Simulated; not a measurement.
# Silicene monolayer in a perpendicular field

Wanted: the out-of-plane response of the silicene monolayer. A positive field points along +c.

Method: plane-wave DFT, r2SCAN-D4, built-in PAW, in the first sound run; inputs show where later runs differ.

## Step 1: The starting structure

The cell holds 2 atoms: 2 Si. Cell: a = 3.870 Å, b = 3.870 Å, c = 18.450 Å, α = 90.0°, β = 90.0°, γ = 120.0°. Vacuum lies along c.

## Step 2: Relaxation

The starting cell is a guess, so the in-plane lattice and the atoms are relaxed first, with the slab cut off from its images along the normal. The program lengthens the vector along the normal by itself, so c and the volume that it reports differ from the typed ones.

File input.yaml:

```yaml
crystal:
  lattice:
    - [3.87, 0.0, 0.0]
    - [-1.935, 3.3515183126, 0.0]
    - [0.0, 0.0, 18.45]
  atoms:
    - { symbol: Si, position: [0.6666666667, 0.3333333333, 0.487804878] }
    - { symbol: Si, position: [0.3333333333, 0.6666666667, 0.512195122] }
  periodic: [true, true, false]
kpoints:
  mp_grid: { grid: [12, 12, 1] }
hamiltonian:
  xc: r2scan
  dispersion: d4
scf:
  occupations: { method: fermi_dirac, width: 0.05 }
  convergence: { dr2_threshold: 1.0e-09 }
relax:
  f_tol: 0.004
  max_steps: 90
  cell: {}
output:
  write_potential: true
  write_density: true
  volumetric_format: npy
```

On the command line:

```sh
$ dft run input.yaml --threads 2 --pin off --max-ram 3072MiB --backend cpu --events-out ev --progress --plain --runs-dir out
```

Numbers of over 12 decimals in the logs are rounded to 6 here.

The program printed:

```text
Warning: crystal.periodic: the lattice vector that does not repeat stood 0.000° off the slab's normal, 18.450 Å along it as the deck builds it. The run solves the slab on a vector along the normal, 24.700 Å long, with every atom where it was (on the deck's vector they left 18.00 Å outside them, and the widest stretch free of ions among them is 0.45 Å). A fractional position that the run reports is one of the run's ce [...]
Warning: relax.cell: scf.convergence.dr2_threshold = 1e-9 eV is looser than the 1.83145990184e-10 eV advised for a relaxation that steers and ends on the stress (1e-10 eV for each atom of the cell: 2, times the square of relax.cell.stress_2d_tol = 0.05 N/m over 10.5 Å (the atoms' height at the walk's start and 5 Å past either face), 4.785e-2 GPa, over a crystal's default 0.05). What an SCF threshold leaves in a stress goes as its square root, and in the free energy as the threshold itself, and one threshold admits the most on a small cell: [figures from the program's tests cut] Set scf.convergence.dr2_threshold to 1.83145990184e-10 eV or tighter. [rest of the remark cut]
crystal.periodic: the lattice vector that does not repeat stood 0.000° off the slab's normal, 18.450 Å along it as the deck builds it. The run solves the slab on a vector along the normal, 24.700 Å long, with every atom where it was (on the deck's vector they left 18.00 Å outside them, and the widest stretch free of ions among them is 0.45 Å). A fractional position that the run reports is one of the run's cell, which [...]
Engine: dft, aarch64-unknown-linux-gnu
Pseudopotentials: kind: paw
Pseudopotential: Si, paw, valence charge 4, recommended cutoff 500 eV (meta_gga), Si.paw
Functional definition: r2SCAN
  parameter k0 = 0.174
  parameter k1 = 0.065
  parameter a1 = 4.9479
  exchange = r2scan_x(k0 = k0, k1 = k1, a1 = a1)
  correlation = r2scan_c
Crystal: 2 atoms, lattice volume = 320.368 Å³
Basis set: ecut = 500 eV, 8089 PW (Γ), exchange–correlation on 120×120×768 points (64 copies of the dense FFT grid, shifted against one another)
Bands: 8, of which v1, the nominal top of the filled ones, is band 4 counted from 1 (3 counted from 0)
Symmetry: 12 space group operations
Space group: P-3m1 (ITA 164), of the structure as read, at distance tolerance 6.8e-5 Å
k-points: 19 of 144
Non-local potential: Si, projectors of the file, l = 0: 2, l = 1: 2, l = 2: 2
PAW form: soft (Blöchl's): semilocal exchange-correlation on the pseudo side does not see the compensation charge
PAW frozen core: Si, regenerated for the run's functional (the file was generated under x = pbe(κ = 0.804, μ = 0.219515), c = pbe(β = 0.066725))
PAW one-centre angular grid: Si, 302 points (default); XC on 160 Gauss nodes
Initial density: superposition of atomic densities (neutral atoms: chi_scale 0, normalization atom), corrected by the library's trained network
Initial wavefunctions: pseudopotential atomic-orbital guess
Functional: x = r2scan, c = r2scan; τ floored in thin density (d = 2e-4 eV/Å³)
SCF iter   1: F=—  HF=-1276.816494 eV  |F-HF|=—  |Δ(HF+E_count)|=         —  Δρ=1.32e-3  dr2=6.33e-3  dr2_τ=9.99e-3  ethr=1.77e-3  ⟨swp⟩=11.3  Hψ=2064  notcnv=0
preconditioner: auto → LDOS  [metal: Δε(μ)=0.000 eV  Ē_g=8.943 eV  σ=0.050 eV  W_gap=0.00  n_scr=10 (ndim 8)  ℏωp=5.9 eV  f_vac=0.783  D(μ)=0.28/eV (n_scr^D=2)  β→1.0]
SCF iter   2: F=—  HF=-1276.833062 eV  |F-HF|=—  |Δ(HF+E_count)|=   1.66e-2  Δρ=2.40e-4  dr2=1.68e-4  dr2_τ=1.67e-6  ethr=7.91e-5  ⟨swp⟩=4.3  Hψ=558  notcnv=0
SCF iter   3: F=—  HF=-1276.833176 eV  |F-HF|=—  |Δ(HF+E_count)|=   1.14e-4  Δρ=2.52e-5  dr2=2.53e-6  dr2_τ=1.30e-8  ethr=2.09e-6  ⟨swp⟩=2.8  Hψ=306  notcnv=0
SCF iter   4: F=—  HF=-1276.833181 eV  |F-HF|=—  |Δ(HF+E_count)|=   5.03e-6  Δρ=4.04e-6  dr2=4.25e-8  dr2_τ=6.31e-10  ethr=3.16e-8  ⟨swp⟩=3.2  Hψ=293  notcnv=0
SCF iter   5: F=—  HF=-1276.833160 eV  |F-HF|=—  |Δ(HF+E_count)|=   2.04e-5  Δρ=4.18e-7  dr2=7.76e-10  dr2_τ=5.15e-12  ethr=5.32e-10  ⟨swp⟩=3.3  Hψ=285  notcnv=0
SCF iter   6: F=-1276.833160 eV  HF=-1276.833160 eV  |F-HF|=4.07e-11  |Δ(HF+E_count)|=   1.27e-9  Δρ=5.09e-8  dr2=1.37e-11  dr2_τ=1.13e-13  ethr=9.70e-12  ⟨swp⟩=8.4  Hψ=1042  notcnv=0
SCF 1 converged in 6 iterations: F = -1276.833160 eV  dr2 = 1.37e-11
  greatest PAW one-centre occupation: 0.659 electrons in one spin orbital (limit 2), on the Si atom at site 1 (counted from 0), in its partial waves of l = 0
relax step   1: F+E_penalty+E_count = -1276.83316049 eV  Δ(F+E_penalty+E_count) = +0.000e0 eV  max|allowed force component| = 1.515e-1 eV/Å  Δτ_max = 0.0000 Å  P = -0.796 N/m  Ω = 320.368 Å³  fix = [c, alpha, beta]  reactions: c -0.000 N/m  (6 SCF iters, accepted)
Crystal: 2 atoms, lattice volume = 318.262 Å³
Basis set: ecut = 500 eV, 8017 PW (Γ), exchange–correlation on 120×120×768 points (64 copies of the dense FFT grid, shifted against one another)
Initial density: handed on by an earlier stage of this run
Initial wavefunctions: those handed on with the density
iter 1 solved again at ethr=2.77e-6 eV; its pass at ethr=3.10e-3 eV (dr2=2.21e-4 eV) is discarded
SCF iter   1: F=—  HF=-1276.838269 eV  |F-HF|=—  |Δ(HF+E_count)|=         —  Δρ=2.54e-4  dr2=2.60e-4  dr2_τ=3.78e-5  ethr=2.77e-6  ⟨swp⟩=4.3  Hψ=1867  notcnv=0
preconditioner: auto → LDOS  [insulator: Δε(μ)=0.602 eV  Ē_g=9.010 eV  σ=0.050 eV  W_gap=0.50  n_scr=10 (ndim 8)  ℏωp=5.9 eV  f_vac=0.769  D(μ)=0.28/eV (n_scr^D=2)  ε∞_Penn≈1.4  β→1.0]
SCF iter   2: F=—  HF=-1276.838524 eV  |F-HF|=—  |Δ(HF+E_count)|=   2.56e-4  Δρ=6.91e-5  dr2=2.71e-5  dr2_τ=2.78e-7  ethr=2.77e-6  ⟨swp⟩=2.2  Hψ=290  notcnv=0
SCF iter   3: F=—  HF=-1276.838512 eV  |F-HF|=—  |Δ(HF+E_count)|=   1.21e-5  Δρ=1.00e-5  dr2=3.80e-7  dr2_τ=2.96e-9  ethr=3.38e-7  ⟨swp⟩=2.6  Hψ=300  notcnv=0
SCF iter   4: F=—  HF=-1276.838495 eV  |F-HF|=—  |Δ(HF+E_count)|=   1.77e-5  Δρ=9.59e-7  dr2=2.74e-9  dr2_τ=4.86e-11  ethr=4.75e-9  ⟨swp⟩=3.2  Hψ=283  notcnv=0
SCF iter   5: F=-1276.838495 eV  HF=-1276.838495 eV  |F-HF|=2.14e-10  |Δ(HF+E_count)|=   8.53e-9  Δρ=1.12e-7  dr2=5.09e-11  dr2_τ=7.83e-13  ethr=1.25e-11  ⟨swp⟩=11.8  Hψ=1058  notcnv=0
SCF 2 converged in 5 iterations: F = -1276.838495 eV  dr2 = 5.09e-11
relax step   2: F+E_penalty+E_count = -1276.83849453 eV  Δ(F+E_penalty+E_count) = -5.334e-3 eV  max|allowed force component| = 9.353e-2 eV/Å  Δτ_max = 0.0092 Å  P = -0.356 N/m  Ω = 318.262 Å³  energy of the carried Pulay correction = +1.216e-5 eV  fix = [c, alpha, beta]  reactions: c -0.000 N/m  (5 SCF iters, accepted)
Crystal: 2 atoms, lattice volume = 317.044 Å³
Basis set: ecut = 500 eV, 7957 PW (Γ), exchange–correlation on 120×120×768 points (64 copies of the dense FFT grid, shifted against one another)
iter 1 solved again at ethr=2.24e-6 eV; its pass at ethr=3.10e-3 eV (dr2=1.79e-4 eV) is discarded
SCF iter   1: F=—  HF=-1276.840311 eV  |F-HF|=—  |Δ(HF+E_count)|=         —  Δρ=2.85e-4  dr2=1.95e-4  dr2_τ=5.10e-5  ethr=2.24e-6  ⟨swp⟩=4.7  Hψ=1963  notcnv=0
preconditioner: auto → LDOS  [insulator: Δε(μ)=0.608 eV  Ē_g=9.057 eV  σ=0.050 eV  W_gap=0.50  n_scr=10 (ndim 8)  ℏωp=5.9 eV  f_vac=0.770  D(μ)=0.28/eV (n_scr^D=2)  ε∞_Penn≈1.4  β→1.0]
SCF iter   2: F=—  HF=-1276.841100 eV  |F-HF|=—  |Δ(HF+E_count)|=   7.89e-4  Δρ=3.16e-5  dr2=4.26e-6  dr2_τ=5.94e-8  ethr=2.24e-6  ⟨swp⟩=2.0  Hψ=294  notcnv=0
SCF iter   3: F=—  HF=-1276.841105 eV  |F-HF|=—  |Δ(HF+E_count)|=   4.51e-6  Δρ=8.50e-6  dr2=2.91e-7  dr2_τ=3.19e-9  ethr=5.32e-8  ⟨swp⟩=3.2  Hψ=278  notcnv=0
SCF iter   4: F=—  HF=-1276.841087 eV  |F-HF|=—  |Δ(HF+E_count)|=   1.84e-5  Δρ=1.93e-6  dr2=1.50e-8  dr2_τ=5.29e-11  ethr=3.63e-9  ⟨swp⟩=3.1  Hψ=275  notcnv=0
SCF iter   5: F=-1276.841087 eV  HF=-1276.841087 eV  |F-HF|=6.53e-10  |Δ(HF+E_count)|=   1.27e-8  Δρ=4.04e-7  dr2=4.49e-10  dr2_τ=5.06e-12  ethr=1.25e-11  ⟨swp⟩=12.2  Hψ=1077  notcnv=0
SCF 3 converged in 5 iterations: F = -1276.841087 eV  dr2 = 4.49e-10
  greatest PAW one-centre occupation: 0.658 electrons in one spin orbital (limit 2), on the Si atom at site 1 (counted from 0), in its partial waves of l = 0
relax step   3: F+E_penalty+E_count = -1276.84108660 eV  Δ(F+E_penalty+E_count) = -2.592e-3 eV  max|allowed force component| = 1.698e-2 eV/Å  Δτ_max = 0.0193 Å  P = +0.034 N/m  Ω = 317.044 Å³  energy of the carried Pulay correction = +1.923e-5 eV  fix = [c, alpha, beta]  reactions: c +0.000 N/m  (5 SCF iters, accepted)
[...]
relax step   4: F+E_penalty+E_count = -1276.84024722 eV  Δ(F+E_penalty+E_count) = +8.394e-4 eV  max|allowed force component| = 1.774e-2 eV/Å  Δτ_max = 0.0252 Å  P = -0.259 N/m  Ω = 319.690 Å³  energy of the carried Pulay correction = +3.908e-6 eV  fix = [c, alpha, beta]  (5 SCF iters, rejected (line search))
[...]
relax step   5: F+E_penalty+E_count = -1276.84124821 eV  Δ(F+E_penalty+E_count) = -1.616e-4 eV  max|allowed force component| = 7.254e-4 eV/Å  Δτ_max = 0.0080 Å  P = +0.006 N/m  Ω = 317.555 Å³  energy of the carried Pulay correction = +1.626e-5 eV  fix = [c, alpha, beta]  reactions: c +0.000 N/m  (5 SCF iters, accepted)
Initial wavefunctions: pseudopotential atomic-orbital guess (no wavefunctions were taken with the density)
iter 1 solved again at ethr=7.94e-7 eV; its pass at ethr=3.10e-3 eV (dr2=6.35e-5 eV) is discarded
SCF iter   1: F=—  HF=-1276.841253 eV  |F-HF|=—  |Δ(HF+E_count)|=         —  Δρ=1.32e-6  dr2=9.21e-10  dr2_τ=9.38e-10  ethr=7.94e-7  ⟨swp⟩=4.4  Hψ=2711  notcnv=0
eigensolver tolerance schedule: the retry pair's looser diagonalisation over-reported the residual by 69010.28 of it (diagonalisation noise at an unbounded share of the residual, at the tolerance the schedule requests for it); recorded, not acted on — ethr = c·dr2/N_el stays at c = 1.0e-1
preconditioner: auto → LDOS  [insulator: Δε(μ)=0.609 eV  Ē_g=9.066 eV  σ=0.050 eV  W_gap=0.50  n_scr=10 (ndim 8)  ℏωp=5.9 eV  f_vac=0.770  D(μ)=0.28/eV (n_scr^D=2)  ε∞_Penn≈1.4  β→1.0]
SCF iter   2: F=—  HF=-1276.841232 eV  |F-HF|=—  |Δ(HF+E_count)|=   2.16e-5  Δρ=3.71e-7  dr2=3.24e-10  dr2_τ=9.03e-12  ethr=1.15e-11  ⟨swp⟩=19.6  Hψ=1748  notcnv=0
SCF iter   3: F=-1276.841232 eV  HF=-1276.841232 eV  |F-HF|=7.89e-11  |Δ(HF+E_count)|=  1.16e-10  Δρ=1.33e-7  dr2=2.91e-11  dr2_τ=1.06e-12  ethr=4.05e-12  ⟨swp⟩=6.7  Hψ=829  notcnv=0
SCF 6 converged in 3 iterations: F = -1276.841232 eV  dr2 = 2.91e-11
relax step   6: F+E_penalty+E_count = -1276.84123156 eV  Δ(F+E_penalty+E_count) = +1.665e-5 eV  max|allowed force component| = 7.305e-4 eV/Å  Δτ_max = 0.0000 Å  P = +0.006 N/m  Ω = 317.555 Å³  fix = [c, alpha, beta]  reactions: c +0.000 N/m  stress off target by 5.86e-3 N/m on what of the cell is left free  SCF on the basis re-selected at this cell (its energy is not comparable with the rows above)  (3 SCF iters)
basis re-selected at this cell: Δ(F+E_penalty+E_count) = +1.665e-5 eV, ΔP = +0.000 N/m vs the last step (what re-selecting the basis moved, of the pressure what is left beyond the Pulay correction that the steps carried, after the strain that the cell walked since its last selection, with what the two solves' SCF thresholds leave and, on support functions, any second-order correction that the steps lacked; it is no m [...]
WARN: The output density's exchange-correlation potential varies sharply where the density is thin. Do not read a vacuum level from v_tot or v_xc, or from such a field of the output density. On a cell that repeats whose density bears no net charge and no dipole along the vacuum's axis use v_es (v_loc + v_h of the components); under efield.dipole_correction with no amplitude use v_es + v_field, which holds any externa [...]
SCF converged after 3 iterations
Free energy (F): -1276.841232 eV
Harris-Foulkes:  -1276.841232 eV  (|F-HF|=7.89e-11)
Internal energy: -1276.839304 eV  (E = F + TS)
E sigma→0 (E₀):  -1276.840268 eV
Entropy (-TS):   -0.001927 eV (-0.964 meV/atom)
Fermi energy:    -4.684636 eV
--- Per-component energies (eV) ---
  E_band       = -79.977634
  E_kinetic    = 78.335627
  E_local      = -2499.583892  (includes V_loc(G=0)·N_el)
  E_nonlocal   = 50.533809
  E_hartree    = 1194.353146
  E_xc         = -101.190950
  E_vxc        = -97.322129  (∫ρ·V_xc dr)
  E_paw        = -1038.892641  (= ΣΔE_a)
  E_vpaw       = -4.833634  (= ΣTr[D̂ρ^β])
  E_aug_tail   = 0.000009  (compensation charges beyond the density's cutoff)
  E_vtau       = 4.186290  (kinetic-family band-sum trace: ∫τ·v_τ [+ j·A + Jᵃ·Aᵃ] dr)
  E_ewald      = 1039.885110
  E_disp       = -0.126657  (pairwise vdW)
  E_core_change = -0.152866  (= ΣΔE_core)
  E_smearing   = -0.001927  (= −TS)
  E_closure    = 0.000000  (closes the sum)
  Σ components = -1276.841232   (vs F -1276.841232, Δ=0.00e0)
--- Forces (eV/Å), atoms counted from 1 ---
  atom   1  Si    -0.00000000     0.00000000     0.00073051
  atom   2  Si     0.00000000    -0.00000000    -0.00073051
  max |Σ_I F_I| component: 4.63e-18 eV/Å
--- 2D stress c σ (N/m, compression-positive) ---
        0.005860      -0.000000      -0.000000
       -0.000000       0.005860      -0.000000
       -0.000000      -0.000000       0.000000
  P = ½ c Tr σ = 0.0059 N/m
--- Band table (eV; the first three rows and the last of 19) ---
  k-point 0: bands = ["-16.5027", "-8.0824", "-6.1894", "-6.1894", "-2.3479", "-1.6795", "-1.6093", "-1.6093"]
  k-point 1: bands = ["-16.4163", "-8.0120", "-6.7953", "-6.3415", "-2.0616", "-1.6207", "-1.4153", "-1.2881"]
  k-point 2: bands = ["-16.1589", "-8.1865", "-7.6208", "-6.6914", "-2.3814", "-1.4822", "-0.4347", "-0.1699"]
  k-point 18: bands = ["-13.0296", "-13.0296", "-9.5622", "-4.6846", "-4.6846", "-0.3691", "1.2057", "1.8035"]
  the weakly bound empty levels are not read free of the cell's end (no_gap_told)
--- Relaxed structure (5 steps of the walk, 4 accepted, 1 SCFs on fresh bases) ---
  F+E_penalty+E_count = -1276.84123156 eV   max|allowed force component| = 7.305e-4 eV/Å   (the final SCF, on the basis selected at the relaxed cell)
  cell:  # Å, volume = 317.5553 Å³
    - [3.852973, 0, 0]
    - [-1.926486, 3.336772, 0]
    - [0, 0, 24.7000000036]
  atoms:
    - { symbol: Si, position: [0.666667, 0.333333, 0.365850] }
    - { symbol: Si, position: [0.333333, 0.666667, 0.381114] }
```

Wall time 80 s (2 threads of Arm Neoverse N1, shared host); peak memory 1.2 GiB.

The steps of the relaxation:

| step | energy less that of the first step (eV) | largest force component (eV/Å) | volume (Å³) |
| --- | --- | --- | --- |
| 1 | 0.0000 | 0.1515 | 320.37 |
| 2 | -0.0053 | 0.0935 | 318.26 |
| 3 | -0.0079 | 0.0170 | 317.04 |
| 4 | -0.0071 | 0.0177 | 319.69 |
| 5 | -0.0081 | 0.0007 | 317.56 |
| 6* | -0.0081 | 0.0007 | 317.56 |

Relaxation steps marked * repeat the geometry before them on a plane-wave basis chosen anew for their cell, so energy and pressure can jump there. Relaxation step 4 was tried and not accepted.

Forces are held to the 12 operations that the run works with; a distortion that breaks them can't arise in this run.

| cell as run | before | after | change |
| --- | --- | --- | --- |
| a (Å) | 3.870 | 3.853 | -0.4 % |
| b (Å) | 3.870 | 3.853 | -0.4 % |

The atoms that moved most (Å, along periodic axes as changes of fractional coordinates times the final cell, across vacuum about the mean position):

| atom | dx | dy | dz | length |
| --- | --- | --- | --- | --- |
| Si1 | 0.000 | 0.000 | 0.036 | 0.036 |
| Si2 | 0.000 | 0.000 | -0.036 | 0.036 |

Final coordinates:

```
Si
1.0
     3.85297    0.00000    0.00000
    -1.92649    3.33677    0.00000
     0.00000    0.00000   24.70000
Si
2
Direct
  0.66667 0.33333 0.36585
  0.33333 0.66667 0.38111
```

Numbers from this step:

| Quantity | Value |
| --- | --- |
| energy at zero smearing | -1276.8403 eV |

The lattice constant a goes from 3.870 to 3.853 Å.

(Part 1 of 4 ends here.)

[Logs are printed without paths, hosts, clocks, repeated set-up lines and the standing remarks that a program may print on its own settings, such as how far it seeks lower states.]

[Hosts, paths, dates, database ids (printed as entryN), source tags and the programs' standing remarks are cut or masked in the printed files.]

[Maps of the electrostatic potential energy from the program leave out the sawtooth potential of an applied field or a dipole correction, so their vacuum need not be flat; planar profiles and work functions include it.]
